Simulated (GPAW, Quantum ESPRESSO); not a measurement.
# Core-hole calculation of the Ag L₃ edge in Ag (Silver, Fm-3m)

Aim: the Ag L₃ edge of Ag (Silver, Fm-3m) by two routes, a Lanczos recursion (XSpectra) and a sum over empty bands (GPAW), to see which features are robust.

Main program and level: Quantum ESPRESSO 7.5; core-hole supercells, plane-wave PAW PBE (first program; GPAW 26.7.0 follows as the second).

### Step 1. The structure

Symmetry: Fm-3m, No. 225, cubic system. The conventional cell has a = 4.085 Å, b = 4.085 Å, c = 4.085 Å, α = 90.00°, β = 90.00°, γ = 90.00°. Nearest to Ag lie 12 Ag at 2.89 Å.

### Step 2. The field without a hole (Quantum ESPRESSO)

A plain self-consistent run shows whether there is a gap, which decides the set-up of the core-hole run.

The PAW data sets are made with ld1.x, with reconstruction data.

Contents of scf.in:

```
&control
   calculation='scf', prefix='x', pseudo_dir='../pp', outdir='tmp', tprnfor=.true.
/
&system
   ibrav=0, nat=1, ntyp=1, nbnd=10
   ecutwfc=49, ecutrho=270
   occupations='smearing', smearing='mv', degauss=0.015
/
&electrons
   conv_thr=1.0e-08, electron_maxstep=120
   mixing_beta=0.5
/
ATOMIC_SPECIES
Ag3 1.0 Ag.pbe-n-kjpaw.UPF
CELL_PARAMETERS angstrom
  0.00000000 2.04275000 2.04275000
  2.04275000 0.00000000 2.04275000
  2.04275000 2.04275000 0.00000000
ATOMIC_POSITIONS crystal
Ag3  0.00000000 0.00000000 0.00000000
K_POINTS automatic
11 11 11 0 0 0
```

The run is started by

```console
$ OMP_NUM_THREADS=1 mpirun --oversubscribe --bind-to none -np 4 pw.x -nk 4 -in scf.in > scf.out
```

Output:

```text
     [... banner and references ...]
using ibrav=0 with symmetry is DISCOURAGED, use correct ibrav instead

     G-vector sticks info
     --------------------

     Using Slab Decomposition

     bravais-lattice index     =            0
     lattice parameter (alat)  =       5.4592  a.u.
     unit-cell volume          =     115.0462 (a.u.)^3
     number of atoms/cell      =            1
     number of atomic types    =            1
     number of electrons       =        11.00
     number of Kohn-Sham states=           10
     kinetic-energy cutoff     =      49.0000  Ry
     charge density cutoff     =     270.0000  Ry
     scf convergence threshold =      1.0E-08
     mixing beta               =       0.5000
     number of iterations used =            8  plain     mixing
     Exchange-correlation= SLA  PW   PBX  PBC
                           (   1   4   3   4   0   0   0)

     celldm(1)=   5.459201  celldm(2)=   0.000000  celldm(3)=   0.000000
     celldm(4)=   0.000000  celldm(5)=   0.000000  celldm(6)=   0.000000

     crystal axes: (cart. coord. in units of alat)
               a(1) = (   0.000000   0.707107   0.707107 )
               a(2) = (   0.707107   0.000000   0.707107 )
               a(3) = (   0.707107   0.707107   0.000000 )

     reciprocal axes: (cart. coord. in units 2 pi/alat)
               b(1) = ( -0.707107  0.707107  0.707107 )
               b(2) = (  0.707107 -0.707107  0.707107 )
               b(3) = (  0.707107  0.707107 -0.707107 )

     PseudoPot. #1 for Ag:     Pseudo is Projector augmented-wave + core cor, Zval = 11.0

     atomic species   valence    mass     pseudopotential
     Ag3              11.00     1.00000     Ag( 1.00)

     48 Sym. Ops., with inversion, found

   Cartesian axes

     site n.     atom                  positions (alat units)
         1        Ag3    tau(   1) = (   0.0000000   0.0000000   0.0000000  )

     number of k points=    56  Marzari-Vanderbilt smearing, width (Ry)=  0.0150
                       cart. coord. in units 2pi/alat
        k(    1) = (   0.0000000   0.0000000   0.0000000), wk =   0.0015026
        k(    2) = (   0.0642824   0.0642824  -0.0642824), wk =   0.0120210
        k(    3) = (   0.1285649   0.1285649  -0.1285649), wk =   0.0120210
        k(    4) = (   0.1928473   0.1928473  -0.1928473), wk =   0.0120210
        k(    5) = (   0.2571297   0.2571297  -0.2571297), wk =   0.0120210
[...]
k(   54) = (  -0.1285649  -0.3856946   0.6428243), wk =   0.0721262
        k(   55) = (  -0.0642824  -0.4499770   0.7071068), wk =   0.0360631
        k(   56) = (   0.0000000  -0.3856946   0.6428243), wk =   0.0360631

     Dense  grid:     8609 G-vectors     FFT dimensions: (  30,  30,  30)

     Smooth grid:     5209 G-vectors     FFT dimensions: (  25,  25,  25)

     Initial potential from superposition of free atoms

     starting charge      10.9996, renormalised to      11.0000
     Starting wfcs are    9 randomized atomic wfcs +    1 random wfcs
     Checking if some PAW data can be deallocated...

     per-process dynamical memory:    14.3 Mb

     Self-consistent Calculation

     iteration #  1     ecut=    49.00 Ry     beta= 0.50
     Davidson diagonalization with overlap
     ethr =  1.00E-02,  avg # of iterations =  4.9

     Threshold (ethr) on eigenvalues was too large:
     Diagonalizing with lowered threshold

     Davidson diagonalization with overlap
     ethr =  2.74E-05,  avg # of iterations =  5.1

     total energy              =    -355.30032867 Ry
     estimated scf accuracy    <       0.00348580 Ry

     iteration #  2     ecut=    49.00 Ry     beta= 0.50
     Davidson diagonalization with overlap
     ethr =  3.17E-05,  avg # of iterations =  2.0

     total energy              =    -355.30130127 Ry
     estimated scf accuracy    <       0.00051223 Ry

     iteration #  3     ecut=    49.00 Ry     beta= 0.50
     Davidson diagonalization with overlap
     ethr =  4.66E-06,  avg # of iterations =  1.1

     total energy              =    -355.30141365 Ry
     estimated scf accuracy    <       0.00005312 Ry

     iteration #  4     ecut=    49.00 Ry     beta= 0.50
     Davidson diagonalization with overlap
     ethr =  4.83E-07,  avg # of iterations =  1.7

     total energy              =    -355.30141687 Ry
     estimated scf accuracy    <       0.00000066 Ry

     iteration #  5     ecut=    49.00 Ry     beta= 0.50
     Davidson diagonalization with overlap
     ethr =  5.98E-09,  avg # of iterations =  3.4

     total energy              =    -355.30141745 Ry
     estimated scf accuracy    <       0.00000005 Ry

     iteration #  6     ecut=    49.00 Ry     beta= 0.50
     Davidson diagonalization with overlap
     ethr =  4.53E-10,  avg # of iterations =  2.1

     total energy              =    -355.30141744 Ry
     estimated scf accuracy    <       0.00000002 Ry

     iteration #  7     ecut=    49.00 Ry     beta= 0.50
     Davidson diagonalization with overlap
     ethr =  2.05E-10,  avg # of iterations =  2.0

     End of self-consistent calculation

          k = 0.0000 0.0000 0.0000 (   645 PWs)   bands (ev):

     5.0635   8.0782   8.0782   8.0782   9.1159   9.1159  29.7971  33.0837
    33.0837  33.0837

          k = 0.0643 0.0643-0.0643 (   655 PWs)   bands (ev):

     5.3185   8.0225   8.1469   8.1469   9.0919   9.0919  29.5695  31.1762
    33.0643  33.0643

          k = 0.1286 0.1286-0.1286 (   655 PWs)   bands (ev):

     5.9850   7.9851   8.2703   8.2703   9.1028   9.1028  26.7709  30.5158
    32.9182  32.9182

          k = 0.1928 0.1928-0.1928 (   658 PWs)   bands (ev):

     6.5364   8.2615   8.2615   8.5501   9.3165   9.3165  23.1762  30.0365
    32.4571  32.4571

          k = 0.2571 0.2571-0.2571 (   658 PWs)   bands (ev):

     6.5628   8.1505   8.1505   9.6496   9.6496  10.1334  19.7537  29.3387
    31.7230  31.7230

          k = 0.3214 0.3214-0.3214 (   649 PWs)   bands (ev):

[...]
k =-0.2571-0.3857 0.3857 (   665 PWs)   bands (ev):

[...]
k =-0.1928-0.3214 0.3214 (   661 PWs)   bands (ev):

[...]
k =-0.1286-0.2571 0.2571 (   655 PWs)   bands (ev):

[...]
k =-0.0643-0.1928 0.1928 (   661 PWs)   bands (ev):

[...]
k =-0.0000-0.1286 0.1286 (   660 PWs)   bands (ev):

[...]
k = 0.0000-0.2571 0.2571 (   652 PWs)   bands (ev):

[...]
k = 0.6428-0.0000 0.0000 (   668 PWs)   bands (ev):

[...]
k = 0.2571 0.1286 0.0000 (   659 PWs)   bands (ev):

[...]
k = 0.3857 0.2571-0.1286 (   663 PWs)   bands (ev):

[...]
k = 0.3857 0.1286-0.0000 (   666 PWs)   bands (ev):

[...]
k = 0.4500 0.1928-0.0643 (   666 PWs)   bands (ev):

[...]
k = 0.0000-0.2571 0.3857 (   660 PWs)   bands (ev):

[...]
k = 0.5143 0.1286 0.0000 (   664 PWs)   bands (ev):

[...]
k = 0.0000-0.3857 0.5143 (   673 PWs)   bands (ev):

[...]
k =-0.1928-0.4500 0.7071 (   662 PWs)   bands (ev):

[...]
k =-0.1286-0.3857 0.6428 (   671 PWs)   bands (ev):

     7.3349   7.5447   8.0029   9.1029   9.8915  15.9737  18.6954  22.1771
    23.4143  33.8727

          k =-0.0643-0.4500 0.7071 (   674 PWs)   bands (ev):

     7.0537   7.2450   8.4467   9.3158  10.0647  16.3879  20.5869  20.6792
    21.7066  33.8413

          k = 0.0000-0.3857 0.6428 (   677 PWs)   bands (ev):

     7.1864   7.5985   8.0209   9.1398  10.0623  18.2469  18.4184  20.2330
    22.1240  34.4819

     the Fermi energy is    13.1123 ev

!    total energy              =    -355.30141745 Ry
     total all-electron energy =    -10632.267473 Ry
     estimated scf accuracy    <          8.3E-10 Ry
     smearing contrib. (-TS)   =      -0.00014442 Ry
     internal energy E=F+TS    =    -355.30127303 Ry

     The total energy is F=E-TS. E is the sum of the following terms:
     one-electron contribution =       1.56127254 Ry
     hartree contribution      =      14.66120901 Ry
     xc contribution           =     -22.35172276 Ry
     ewald contribution        =     -71.85674887 Ry
     one-center paw contrib.   =    -277.31528293 Ry

     convergence has been achieved in   7 iterations

     Forces acting on atoms (cartesian axes, Ry/au):

     atom    1 type  1   force =     0.00000000    0.00000000    0.00000000

     Total force =     0.000000     Total SCF correction =     0.000000

     XML data file, charge density, pseudopotentials, collected wavefunctions

=------------------------------------------------------------------------------=
   JOB DONE.
=------------------------------------------------------------------------------=
```

Elapsed: 2.5 s, on 4 MPI ranks of Arm Neoverse V1, shared host; peak memory 0.06 GiB.

Absorbing atoms carry a label of their own (element plus a letter or digit), as the spectrum program needs them as separate species.

The mesh shows no gap, so the system is treated as a metal and the core electron is put at the Fermi level (neutral cell).

### Step 3. Spectrum without a core hole, Ag atom 1 (Quantum ESPRESSO)

Without a hole the spectrum is the empty density of states of the right symmetry on the absorber, weighted by matrix elements. It needs only the small cell and serves as the baseline.

The absorber has 12 Ag at 2.89 Å (cuboctahedral, site symmetry m-3m).

Contents of xspectra.in:

```
&input_xspectra
   calculation='xanes_dipole', edge='L3'
   prefix='x', outdir='tmp', xiabs=1, xe0=13.1123
   xonly_plot=.false., x_save_file='xanes.sav'
   xniter=3000, xcheck_conv=20, xerror=0.005
   xcoordcrys=.false., xepsilon(1)=1, xepsilon(2)=0, xepsilon(3)=0
/
&plot
   xnepoint=201, xemin=-10, xemax=70, terminator=.true., cut_occ_states=.true.
   xgamma=1.2
/
&pseudos
   filecore='../Ag.wfc'
/
&cut_occ
   cut_desmooth=0.1, cut_stepl=0.05, cut_stepu=0.05, cut_ierror=1e-5
/
10 10 10 0 0 0
```

The run is started by

```console
$ OMP_NUM_THREADS=1 mpirun --oversubscribe --bind-to none -np 4 xspectra.x -nk 4 -in xspectra.in > xspectra.out
```

Output:

```text
     [... banner and references ...]
Reading input_file

     calculation: xanes_dipole

     xepsilon  [cartesian coordinates]:   1.000000   0.000000   0.000000

     xonly_plot: FALSE
        => complete calculation: Lanczos + spectrum plot

     filecore (core-wavefunction file): ../Ag.wfc

     main plot parameters:
        cut_occ_states: TRUE
        gamma_mode:  constant
        -> using xgamma [eV]:  1.20
        xemin [eV]: -10.00
        xemax [eV]:  70.00
        xnepoint:  201
        xe0 [eV]:  13.112300 (energy zero read in input file)

[...]
Results of STEP 1 successfully written in x_save_file
     x_save_file name:
     ->  xanes.sav
     x_save_file version:  2

     ... End STEP 1 ...

     ... Begin STEP 2 ...

     The spectrum is calculated using the following parameters:
        xe0 [eV]:   13.1123
        the occupied states are elimintate from the spectrum
        xemin [eV]: -10.00
        xemax [eV]:  70.00
        xnepoint:  201
        constant broadening parameter [eV]:    1.200
        Core level energy [eV]:  -3351.
         (from electron binding energy of neutral atoms in X-ray data booklet)

     Cross-section successfully written in xanes.dat

     ... End STEP 2 ...

                                END JOB XSpectra
```

The job ended after 33 s (4 MPI ranks; peak memory 0.14 GiB).

The Ag L₃ spectrum, Ag atom 1, no core hole (energy from the energy zero of the input (xe0, at the border of filled and empty states); intensity scaled to a mean of 1 over the first 20 eV; the points at xe0, where the cut of filled states can leave a spike, are interpolated):

```tsv
E (eV)	intensity
-2.00	0.15
-1.25	0.20
-0.50	0.31
0.25	0.46
1.00	0.63
1.75	0.73
2.50	0.78
3.25	0.84
4.00	0.94
4.75	0.98
5.50	0.96
6.25	1.00
7.00	1.08
7.75	1.13
8.50	1.12
9.25	1.13
10.00	1.14
10.75	1.12
11.50	1.11
12.25	1.08
13.00	1.04
13.75	1.01
14.50	0.98
15.25	0.97
16.00	1.06
16.75	1.18
17.50	1.14
18.25	1.12
19.00	1.06
19.75	0.89
20.50	0.78
21.25	0.83
22.00	1.01
22.75	1.20
23.50	1.28
24.25	1.26
25.00	1.30
25.75	1.37
26.50	1.35
27.25	1.24
28.00	1.11
28.75	1.07
29.50	1.07
30.25	1.07
31.00	1.05
31.75	1.03
```

Main maxima below 30 eV (height): 9.6 eV (1.14), 16.8 eV (1.19) and 26.0 eV (1.38). At an L edge the dipole rule selects empty d and s states; the absorber's d shell is nominally full, so the onset shows only d character mixed into the empty bands.

### Step 4. Supercell without a hole, the energy reference (Quantum ESPRESSO)

The photon energy needs a difference of total energies, so the cell and mesh of the coming hole run are first run without a hole.

Contents of scf.in:

```
&control
   calculation='scf', prefix='x', pseudo_dir='../pp', outdir='tmp', tprnfor=.true.
/
&system
   ibrav=0, nat=8, ntyp=1, nbnd=54
   ecutwfc=49, ecutrho=270
   occupations='smearing', smearing='mv', degauss=0.015
/
&electrons
   conv_thr=8.0e-08, electron_maxstep=120
   mixing_beta=0.5
/
ATOMIC_SPECIES
Ag 1.0 Ag.pbe-n-kjpaw.UPF
CELL_PARAMETERS angstrom
  0.00000000 4.08550000 4.08550000
  4.08550000 0.00000000 4.08550000
  4.08550000 4.08550000 0.00000000
ATOMIC_POSITIONS crystal
Ag   0.00000000 0.00000000 0.00000000
Ag   0.00000000 0.00000000 0.50000000
Ag   0.00000000 0.50000000 0.00000000
Ag   0.50000000 0.00000000 0.00000000
Ag   0.00000000 0.50000000 0.50000000
Ag   0.50000000 0.00000000 0.50000000
Ag   0.50000000 0.50000000 0.00000000
Ag   0.50000000 0.50000000 0.50000000
K_POINTS automatic
6 6 6 0 0 0
```

The run is started by

```console
$ OMP_NUM_THREADS=1 mpirun --oversubscribe --bind-to none -np 4 pw.x -nk 4 -in scf.in > scf.out
```

Output:

```text
     [... banner and references ...]
[banner, memory and clock lines left out]
Found identity + (  0.0000 -0.0000 -0.5000) symmetry
     This is a supercell, fractional translations are disabled
     using ibrav=0 with symmetry is DISCOURAGED, use correct ibrav instead

     G-vector sticks info

     bravais-lattice index     =            0
     lattice parameter (alat)  =      10.9184  a.u.
     unit-cell volume          =     920.3695 (a.u.)^3
[...]
atom    1 type  1   force =     0.00000000   -0.00000000   -0.00000000
     atom    2 type  1   force =     0.00000000   -0.00000000   -0.00000000
     atom    3 type  1   force =     0.00000000   -0.00000000   -0.00000000
[...]
atom    7 type  1   force =     0.00000000   -0.00000000   -0.00000000
     atom    8 type  1   force =    -0.00000000    0.00000000    0.00000000

     Total force =     0.000000     Total SCF correction =     0.000000

     XML data file, charge density, pseudopotentials, collected wavefunctions
[key lines of the parts left out:]
!    total energy              =   -2842.40601124 Ry
the Fermi energy is    12.7848 ev
convergence has been achieved in   8 iterations
```

It took 39 s on 4 MPI ranks; peak memory 0.16 GiB; 2.6 min of CPU time.

Reference energy: -1157274.875 eV with the cores included.

### Step 5. The atom with a core hole (Quantum ESPRESSO)

The frozen core must hold the hole, so the absorber gets a data set of its own.

Contents of Ag.pbe-n-kjpaw-2pch.ld1.in:

```
&input
   title='Ag', zed=47., rel=1, iswitch=3, dft='PBE',
   config='1s2 2s2 2p5 3s2 3p6 3d10 4s2 4p6 5s2 5p0 4d10'
/
&inputp
   file_pseudopw='Ag.pbe-n-kjpaw-2pch.UPF', author='',
   lpaw=.true.,
   pseudotype=3,
   lloc=-1,
   rcloc=2.4,
   which_augfun='PSQ',
   rmatch_augfun_nc=.true.,
   nlcc=.true.,
   new_core_ps=.true.,
   rcore=1.8,
   tm=.true.,
   zval=12,
   lgipaw_reconstruction=.true., use_paw_as_gipaw=.true.
/
6
5S  1  0  2.00  0.00  1.60  2.20  0.0
5S  1  0  0.00  6.50  1.60  2.20  0.0
5P  2  1  0.00  0.00  1.60  2.20  0.0
5P  2  1  0.00  6.00  1.60  2.20  0.0
4D  3  2  10.00  0.00  1.60  1.70  0.0
4D  3  2  0.00  0.03  1.60  1.70  0.0
```

The run is started by

```console
$ ld1.x < Ag.pbe-n-kjpaw-2pch.ld1.in > Ag.pbe-n-kjpaw-2pch.ld1.out
```

Output:

```text
     [... banner and references ...]
PAW data will be used for GIPAW calculation
     --------------------------- All-electron run ----------------------------

     Ag
     scalar relativistic calculation

     atomic number is 47.00
     dft =PBE   lsd =0 sic =0 latt =0  beta=0.20 tr2=1.0E-14
     Exchange-correlation= PBE
                           (   1   4   3   4   0   0   0)
     mesh =1237 r(mesh) =  99.46963 a.u. xmin = -7.00 dx = 0.01250
     1 Ry =  13.60569312 eV, c = 137.03599908

     n l     nl                  e(Ry)          e(Ha)          e(eV)
     1 0     1S 1( 2.00)     -1875.0107      -937.5054    -25510.8207
     2 0     2S 1( 2.00)      -281.7817      -140.8908     -3833.8351
     2 1     2P 1( 5.00)      -254.4803      -127.2402     -3462.3814
[...]
3 2     3D 1(10.00)       -29.1151       -14.5576      -396.1313
[...]
4 2     4D 1(10.00)        -0.8893        -0.4446       -12.0993

     final scf error:  9.4E-17 reached in  35 iterations

     Etot =  -10382.506338 Ry,   -5191.253169 Ha, -141261.195082 eV

     Ekin =   10790.369568 Ry,    5395.184784 Ha,  146810.457023 eV
     Encl =  -25056.304591 Ry,  -12528.152296 Ha, -340908.391068 eV
     Eh   =    4172.219815 Ry,    2086.109908 Ha,   56765.942447 eV
     Exc  =    -288.791129 Ry,    -144.395565 Ha,   -3929.203483 eV

     normalization and overlap integrals

     s(1S/1S) =  1.000000  <r> =   0.0311  <r2> =    0.0013  r(max) =   0.0202
     s(1S/2S) = -0.011629
     s(1S/3S) = -0.004852
     s(1S/4S) = -0.002111
[...]
s(2S/2S) =  1.000000  <r> =   0.1340  <r2> =    0.0212  r(max) =   0.1136
[...]
s(2P/2P) =  1.000000  <r> =   0.1166  <r2> =    0.0166  r(max) =   0.0907
[...]
Encl =  -25056.304591 Ry,  -12528.152296 Ha, -340908.391068 eV
     Eh   =    4172.219815 Ry,    2086.109908 Ha,   56765.942447 eV
     Exc  =    -288.791129 Ry,    -144.395565 Ha,   -3929.203483 eV

     normalization and overlap integrals

[...]
s(3S/5S) = -0.000219
[...]
s(3P/5P) = -0.000116
     s(3D/3D) =  1.000000  <r> =   0.3348  <r2> =    0.1333  r(max) =   0.2658
     s(3D/4D) = -0.000428
     s(4S/4S) =  1.000000  <r> =   0.8897  <r2> =    0.8970  r(max) =   0.8084
     s(4S/5S) = -0.000132
     s(4P/4P) =  1.000000  <r> =   0.9679  <r2> =    1.0738  r(max) =   0.8499
     s(4P/5P) = -0.000069
     s(5S/5S) =  1.000000  <r> =   2.9476  <r2> =   10.0854  r(max) =   2.3687
     s(5P/5P) =  1.000000  <r> =   4.5872  <r2> =   25.4191  r(max) =   3.3614
     s(4D/4D) =  1.000000  <r> =   1.2822  <r2> =    2.0074  r(max) =   0.9752

     ------------------------ End of All-electron run ------------------------

     ---------------------- Testing the pseudopotential ----------------------

     Ag
     scalar relativistic calculation

     atomic number is 47.00   valence charge is 12.00
     dft = SLA  PW   PBX  PBC   lsd =0 sic =0 latt =0  beta=0.20 tr2=1.0E-14
     mesh =1237 r(mesh) =  99.46963 xmin = -7.00 dx = 0.01250

     n l     nl             e AE (Ry)        e PS (Ry)    De AE-PS (Ry)
     1 0     5S   1( 2.00)       -0.40500       -0.40501        0.00000
     2 1     5P   1( 0.00)       -0.08828       -0.08828       -0.00000
     3 2     4D   1(10.00)       -0.88928       -0.88928        0.00000

     eps = 2.4E-15  iter =  3

     Etot =  -10382.506338 Ry,   -5191.253169 Ha, -141261.195082 eV
     Etotps =  -362.383739 Ry,    -181.191869 Ha,   -4930.481941 eV

     Ekin =     188.370224 Ry,      94.185112 Ha,    2562.907459 eV
     Encl =    -349.832939 Ry,    -174.916470 Ha,   -4759.719616 eV
     Ehrt =      87.870104 Ry,      43.935052 Ha,    1195.533664 eV
     Ecxc =    -288.791127 Ry,    -144.395563 Ha,   -3929.203448 eV
     (Ecc =      -5.987662 Ry,      -2.993831 Ha,     -81.466296 eV)

     ---------------------- End of pseudopotential test ----------------------
```

Wall time 0.86 s (1 MPI rank); peak memory 0.13 GiB.

(Part 1 of 4 ends here.)

[Banner, clock and machine lines of the logs are left out without a mark of their own.]

[Logs are printed without paths, hosts, clocks, repeated set-up lines and the standing remarks that a program may print on its own settings, such as how far it seeks lower states.]

[Hosts, paths, dates, database ids (printed as entryN), source tags and the programs' standing remarks are cut or masked in the printed files.]

[Lists of maxima count a maximum above −3 eV only where it reaches 4 % of the highest in the window and stands out from its surroundings by 2 % of it (1.5 % where it reaches 55 %); shoulders and weaker maxima are passed over, and of the rest the first, up to two pre-edge ones and the few strongest are named.]
